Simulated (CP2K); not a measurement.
# Near-edge X-ray absorption of vinyloxirane by TDDFT, part 2 of 3

Where do the core excitations of vinyloxirane lie (C K edge), and which settings decide that?

CP2K 2026.2; core excitations of vinyloxirane by linear-response TDDFT with core-valence separation.

So far. Step 2 (Geometry): The optimisation converged. Bond lengths (Å): C1–C2 1.337, C2–C3 1.483, C3–C4 1.484, C3–O5 1.448, C4–O5 1.445, C–H 1.089 to 1.096.

**4. GW2X correction, C K edge**

Level of this step: core excitations by linear-response TDDFT with core-valence separation, all-electron GAPW, PBEh(45%), GW2X correction of the core level (CP2K).

Changed: GW2X switched on. The orbitals of the earlier run with this functional and basis are copied in, so most of the SCF is skipped.

The input, run.inp:

```
&GLOBAL
  PROJECT mol
  RUN_TYPE ENERGY
  PRINT_LEVEL LOW
  PREFERRED_DIAG_LIBRARY SCALAPACK
&END GLOBAL
&FORCE_EVAL
  &DFT
    BASIS_SET_FILE_NAME EMSL_BASIS_SETS
    POTENTIAL_FILE_NAME POTENTIAL
    AUTO_BASIS RI_XAS MEDIUM
    CHARGE 0
    &MGRID
      CUTOFF 300
      REL_CUTOFF 50
      NGRIDS 5
    &END MGRID
    &QS
      METHOD GAPW
    &END QS
    &POISSON
      PERIODIC NONE
      PSOLVER WAVELET
    &END POISSON
    &SCF
      SCF_GUESS RESTART
      EPS_SCF 1.0E-07
      MAX_SCF 60
    &END SCF
    &XC
      &XC_FUNCTIONAL
        &HYB_GGA_XC_PBEH
          _BETA 0.45
        &END HYB_GGA_XC_PBEH
      &END XC_FUNCTIONAL
      &HF
        FRACTION 0.45
        &MEMORY
          MAX_MEMORY 4800
        &END MEMORY
      &END HF
    &END XC
    &XAS_TDP
      &DONOR_STATES
        DEFINE_EXCITED BY_INDEX
        ATOM_LIST 1 2 3 4
        STATE_TYPES 1s 1s 1s 1s
        N_SEARCH 5
        LOCALIZE
      &END DONOR_STATES
      TAMM_DANCOFF T
      N_EXCITED 30
      GRID C 150 200
      &KERNEL
        RI_REGION 3
        &XC_FUNCTIONAL
          &HYB_GGA_XC_PBEH
            _BETA 0.45
          &END HYB_GGA_XC_PBEH
        &END XC_FUNCTIONAL
        &EXACT_EXCHANGE
          FRACTION 0.45
        &END EXACT_EXCHANGE
      &END KERNEL
      &GW2X
      &END GW2X
    &END XAS_TDP
    &LOCALIZE
    &END LOCALIZE
  &END DFT
  &SUBSYS
    &CELL
      ABC 14 14 14
      PERIODIC NONE
    &END CELL
    &TOPOLOGY
      &CENTER_COORDINATES
      &END CENTER_COORDINATES
    &END TOPOLOGY
    &COORD
      C     1.704043    0.437918    0.254035
      C     0.883776   -0.514882   -0.201510
      C    -0.550905   -0.629527    0.155981
      C    -1.558963    0.359301   -0.298975
      O    -1.097124    0.351267    1.070411
      H     1.344974    1.197624    0.948965
      H     2.749244    0.474799   -0.049875
      H     1.255850   -1.287953   -0.880160
      H    -0.914001   -1.648403    0.335310
      H    -1.218705    1.211560   -0.893560
      H    -2.598187    0.048296   -0.440621
    &END COORD
    &KIND C
      BASIS_SET aug-cc-pVDZ
      POTENTIAL ALL
    &END KIND
    &KIND O
      BASIS_SET aug-cc-pVDZ
      POTENTIAL ALL
    &END KIND
    &KIND H
      BASIS_SET aug-cc-pVDZ
      POTENTIAL ALL
    &END KIND
  &END SUBSYS
&END FORCE_EVAL
```

Command:

```console
OMP_NUM_THREADS=2 cp2k.psmp -i run.inp -o run.out
```

Numbers of over 12 decimals in the logs are rounded to 6 here.

What it wrote:

```text
 [... SCF ...]
 Total energy:                                              -230.964281
 [...]
  # Start of calculations for donor state of type 1s for atom   2 of kind C
    The following localized MO(s) have been associated with the donor state(s)
    based on the overlap with the components of a minimal STO basis:
                                             Spin   MO index     overlap(sum)
                                                1          4          0.98545
    The next best overlap for spin 1 is 0.00000 for MO with index    1
    Mulliken population analysis retricted to the associated MO(s) yields:
                                                  Spin  MO index     charge
                                                     1         4      0.985
    - GW2X correction for donor MO with spin  1 and MO index    4:
                             iteration                convergence (eV)
                                     1                       11.223185
                                     2                        1.840839
                                     3                        0.020556
                                     4                        0.000002
      Final GW2X shift for this donor MO (eV):   6.020385
    Calculations done:
    First singlet XAS excitation energy (eV):                287.224101
    Ionization potentials for XPS (GW2X):                    292.291790
  # Start of calculations for donor state of type 1s for atom   3 of kind C
    The following localized MO(s) have been associated with the donor state(s)
    based on the overlap with the components of a minimal STO basis:
                                             Spin   MO index     overlap(sum)
                                                1          2          0.98717
    The next best overlap for spin 1 is 0.00000 for MO with index    1
    Mulliken population analysis retricted to the associated MO(s) yields:
                                                  Spin  MO index     charge
                                                     1         2      0.987
    - GW2X correction for donor MO with spin  1 and MO index    2:
                             iteration                convergence (eV)
[...]
Final GW2X shift for this donor MO (eV):   6.063052
    Calculations done:
    First singlet XAS excitation energy (eV):                290.599774
    Ionization potentials for XPS (GW2X):                    293.729937
  # Computing the RI 3-center Exchange integrals for batch    2(/   2) of 2 atoms of kind: C
  # Start of calculations for donor state of type 1s for atom   1 of kind C
    The following localized MO(s) have been associated with the donor state(s)
    based on the overlap with the components of a minimal STO basis:
                                             Spin   MO index     overlap(sum)
                                                1          5          0.98783
    The next best overlap for spin 1 is 0.00000 for MO with index    1
    Mulliken population analysis retricted to the associated MO(s) yields:
                                                  Spin  MO index     charge
                                                     1         5      0.987
    - GW2X correction for donor MO with spin  1 and MO index    5:
                             iteration                convergence (eV)
[...]
Final GW2X shift for this donor MO (eV):   6.141144
    Calculations done:
    First singlet XAS excitation energy (eV):                286.987891
    Ionization potentials for XPS (GW2X):                    292.048007
  # Start of calculations for donor state of type 1s for atom   4 of kind C
    The following localized MO(s) have been associated with the donor state(s)
    based on the overlap with the components of a minimal STO basis:
                                             Spin   MO index     overlap(sum)
                                                1          3          0.99163
    The next best overlap for spin 1 is 0.00000 for MO with index    1
    Mulliken population analysis retricted to the associated MO(s) yields:
                                                  Spin  MO index     charge
                                                     1         3      0.991
    - GW2X correction for donor MO with spin  1 and MO index    3:
                             iteration                convergence (eV)
[...]
3                        0.011924
                                     4                        0.000001
      Final GW2X shift for this donor MO (eV):   6.215042
    Calculations done:
    First singlet XAS excitation energy (eV):                290.555104
    Ionization potentials for XPS (GW2X):                    293.672187
  !===========================================================================!
  !     End of TDDFPT driven X-rays absorption spectroscopy calculations      !
  !===========================================================================!
 ENERGY| Total FORCE_EVAL ( QS ) energy [hartree]           -229.767556
```

Elapsed: 28 s, on 2 threads of Arm Neoverse V2, shared host; peak memory 2 GiB.

The closing ENERGY line (-229.768 Ha) differs from the SCF total energy (-230.964 Ha); it is printed after the GW2X step and isn't used here.

Against PBEh(45%) in aug-cc-pVDZ, the leading lines move by +6.14 eV (C1, to 286.99), +6.02 eV (C2, to 287.22), +6.06 eV (C3, to 290.60) and +6.22 eV (C4, to 290.56).

| atom | GW2X shift (eV) | core ionisation energy (eV) | leading line (eV) | term value (eV) |
| --- | --- | --- | --- | --- |
| C1 | 6.14 | 292.05 | 286.99 | 5.06 |
| C2 | 6.02 | 292.29 | 287.22 | 5.07 |
| C3 | 6.06 | 293.73 | 290.60 | 3.13 |
| C4 | 6.22 | 293.67 | 290.56 | 3.11 |

**5. Another functional, C K edge**

Changed: functional from PBEh(45%) to PBE.

The input, run.inp:

```
&GLOBAL
  PROJECT mol
  RUN_TYPE ENERGY
  PRINT_LEVEL LOW
  PREFERRED_DIAG_LIBRARY SCALAPACK
&END GLOBAL
&FORCE_EVAL
  &DFT
    BASIS_SET_FILE_NAME EMSL_BASIS_SETS
    POTENTIAL_FILE_NAME POTENTIAL
    AUTO_BASIS RI_XAS MEDIUM
    CHARGE 0
    &MGRID
      CUTOFF 300
      REL_CUTOFF 50
      NGRIDS 5
    &END MGRID
    &QS
      METHOD GAPW
    &END QS
    &POISSON
      PERIODIC NONE
      PSOLVER WAVELET
    &END POISSON
    &SCF
      SCF_GUESS ATOMIC
      EPS_SCF 1.0E-07
      MAX_SCF 60
    &END SCF
    &XC
      &XC_FUNCTIONAL
        &PBE
        &END PBE
      &END XC_FUNCTIONAL
    &END XC
    &XAS_TDP
      &DONOR_STATES
        DEFINE_EXCITED BY_INDEX
        ATOM_LIST 1 2 3 4
        STATE_TYPES 1s 1s 1s 1s
        N_SEARCH 5
        LOCALIZE
      &END DONOR_STATES
      TAMM_DANCOFF T
      N_EXCITED 30
      GRID C 150 200
      &KERNEL
        RI_REGION 3
        &XC_FUNCTIONAL
          &PBE
          &END PBE
        &END XC_FUNCTIONAL
      &END KERNEL
    &END XAS_TDP
    &LOCALIZE
    &END LOCALIZE
  &END DFT
  &SUBSYS
    &CELL
      ABC 14 14 14
      PERIODIC NONE
    &END CELL
    &TOPOLOGY
      &CENTER_COORDINATES
      &END CENTER_COORDINATES
    &END TOPOLOGY
    &COORD
      C     1.704043    0.437918    0.254035
      C     0.883776   -0.514882   -0.201510
      C    -0.550905   -0.629527    0.155981
      C    -1.558963    0.359301   -0.298975
      O    -1.097124    0.351267    1.070411
      H     1.344974    1.197624    0.948965
      H     2.749244    0.474799   -0.049875
      H     1.255850   -1.287953   -0.880160
      H    -0.914001   -1.648403    0.335310
      H    -1.218705    1.211560   -0.893560
      H    -2.598187    0.048296   -0.440621
    &END COORD
    &KIND C
      BASIS_SET aug-cc-pVDZ
      POTENTIAL ALL
    &END KIND
    &KIND O
      BASIS_SET aug-cc-pVDZ
      POTENTIAL ALL
    &END KIND
    &KIND H
      BASIS_SET aug-cc-pVDZ
      POTENTIAL ALL
    &END KIND
  &END SUBSYS
&END FORCE_EVAL
```

What it wrote:

```text
 [... SCF ...]
 Total energy:                                              -230.929306
 [...]
  # Start of calculations for donor state of type 1s for atom   2 of kind C
    The following localized MO(s) have been associated with the donor state(s)
    based on the overlap with the components of a minimal STO basis:
                                             Spin   MO index     overlap(sum)
                                                1          4          0.97849
[...]
Mulliken population analysis retricted to the associated MO(s) yields:
                                                  Spin  MO index     charge
                                                     1         3      0.988
    Calculations done:
    First singlet XAS excitation energy (eV):                269.685713
  !===========================================================================!
  !     End of TDDFPT driven X-rays absorption spectroscopy calculations      !
  !===========================================================================!
 ENERGY| Total FORCE_EVAL ( QS ) energy [hartree]           -230.929306
```

Elapsed: 49 s, on 2 threads; peak memory 1.4 GiB.

Against PBEh(45%) in aug-cc-pVDZ, the leading lines move by -12.60 eV (C1, to 268.25), -12.60 eV (C2, to 268.60) and -14.65 eV (C4, to 269.69); the strength of C1's goes from 0.0510 to 0.0253. For C3 the rule picks another line of the list in the two runs, so no shift is given. The next line of C1 over the strength cut lies 1.93 eV higher, against 3.24.

**6. Another basis, C K edge**

Changed: basis from aug-cc-pVDZ to 6-311G**.

The input, run.inp:

```
&GLOBAL
  PROJECT mol
  RUN_TYPE ENERGY
  PRINT_LEVEL LOW
  PREFERRED_DIAG_LIBRARY SCALAPACK
&END GLOBAL
&FORCE_EVAL
  &DFT
    BASIS_SET_FILE_NAME EMSL_BASIS_SETS
    POTENTIAL_FILE_NAME POTENTIAL
    AUTO_BASIS RI_XAS MEDIUM
    CHARGE 0
    &MGRID
      CUTOFF 300
      REL_CUTOFF 50
      NGRIDS 5
    &END MGRID
    &QS
      METHOD GAPW
    &END QS
    &POISSON
      PERIODIC NONE
      PSOLVER WAVELET
    &END POISSON
    &SCF
      SCF_GUESS ATOMIC
      EPS_SCF 1.0E-07
      MAX_SCF 60
    &END SCF
    &XC
      &XC_FUNCTIONAL
        &HYB_GGA_XC_PBEH
          _BETA 0.45
        &END HYB_GGA_XC_PBEH
      &END XC_FUNCTIONAL
      &HF
        FRACTION 0.45
        &MEMORY
          MAX_MEMORY 4800
        &END MEMORY
      &END HF
    &END XC
    &XAS_TDP
      &DONOR_STATES
        DEFINE_EXCITED BY_INDEX
        ATOM_LIST 1 2 3 4
        STATE_TYPES 1s 1s 1s 1s
        N_SEARCH 5
        LOCALIZE
      &END DONOR_STATES
      TAMM_DANCOFF T
      N_EXCITED 30
      GRID C 150 200
      &KERNEL
        RI_REGION 3
        &XC_FUNCTIONAL
          &HYB_GGA_XC_PBEH
            _BETA 0.45
          &END HYB_GGA_XC_PBEH
        &END XC_FUNCTIONAL
        &EXACT_EXCHANGE
          FRACTION 0.45
        &END EXACT_EXCHANGE
      &END KERNEL
    &END XAS_TDP
    &LOCALIZE
    &END LOCALIZE
  &END DFT
  &SUBSYS
    &CELL
      ABC 14 14 14
      PERIODIC NONE
    &END CELL
    &TOPOLOGY
      &CENTER_COORDINATES
      &END CENTER_COORDINATES
    &END TOPOLOGY
    &COORD
      C     1.704043    0.437918    0.254035
      C     0.883776   -0.514882   -0.201510
      C    -0.550905   -0.629527    0.155981
      C    -1.558963    0.359301   -0.298975
      O    -1.097124    0.351267    1.070411
      H     1.344974    1.197624    0.948965
      H     2.749244    0.474799   -0.049875
      H     1.255850   -1.287953   -0.880160
      H    -0.914001   -1.648403    0.335310
      H    -1.218705    1.211560   -0.893560
      H    -2.598187    0.048296   -0.440621
    &END COORD
    &KIND C
      BASIS_SET 6-311G**
      POTENTIAL ALL
    &END KIND
    &KIND O
      BASIS_SET 6-311G**
      POTENTIAL ALL
    &END KIND
    &KIND H
      BASIS_SET 6-311G**
      POTENTIAL ALL
    &END KIND
  &END SUBSYS
&END FORCE_EVAL
```

What it wrote:

```text
 [... SCF ...]
 Total energy:                                              -230.988359
 [...]
  # Start of calculations for donor state of type 1s for atom   2 of kind C
    The following localized MO(s) have been associated with the donor state(s)
    based on the overlap with the components of a minimal STO basis:
                                             Spin   MO index     overlap(sum)
                                                1          4          0.99948
[...]
Mulliken population analysis retricted to the associated MO(s) yields:
                                                  Spin  MO index     charge
                                                     1         3      1.000
    Calculations done:
    First singlet XAS excitation energy (eV):                284.141473
  !===========================================================================!
  !     End of TDDFPT driven X-rays absorption spectroscopy calculations      !
  !===========================================================================!
 ENERGY| Total FORCE_EVAL ( QS ) energy [hartree]           -230.988359
```

Wall time 41 s (2 threads); peak memory 1.6 GiB.

Against PBEh(45%) in aug-cc-pVDZ, the leading lines move by -0.33 eV (C1, to 280.52), -0.27 eV (C2, to 280.93), -0.21 eV (C3, to 284.33) and -0.20 eV (C4, to 284.14); the strength of C1's goes from 0.0510 to 0.0530. The next line of C1 over the strength cut lies 4.03 eV higher, against 3.24.

```
                       atom  energy (eV)  states  strength, one atom
   C1 (bonded to C and 2 H)       280.52       1              0.0530
                                  284.55       1              0.0171
                                  285.22       1              0.0212
                                  286.38       1              0.0079
   C2 (bonded to 2 C and H)       280.93       1              0.0530
                                  284.59       1              0.0236
                                  286.25       1              0.0033
                                  286.53       1              0.0025
C3 (bonded to 2 C, O and H)       284.33       1              0.0277
                                  285.63       1              0.0321
                                  286.33       1              0.0250
                                  287.01       1              0.0212
C4 (bonded to C, O and 2 H)       284.14       1              0.0464
                                  285.72       1              0.0224
                                  285.88       1              0.0177
                                  286.41       1              0.0336
```

[end of part 2 of 3]

[Banner, clock and machine lines of the logs are left out without a mark of their own.]

[Logs are printed without paths, hosts, clocks, repeated set-up lines and the standing remarks that a program may print on its own settings, such as how far it seeks lower states.]

[Hosts, paths, dates, database ids (printed as entryN), source tags and the programs' standing remarks are cut or masked in the printed files.]
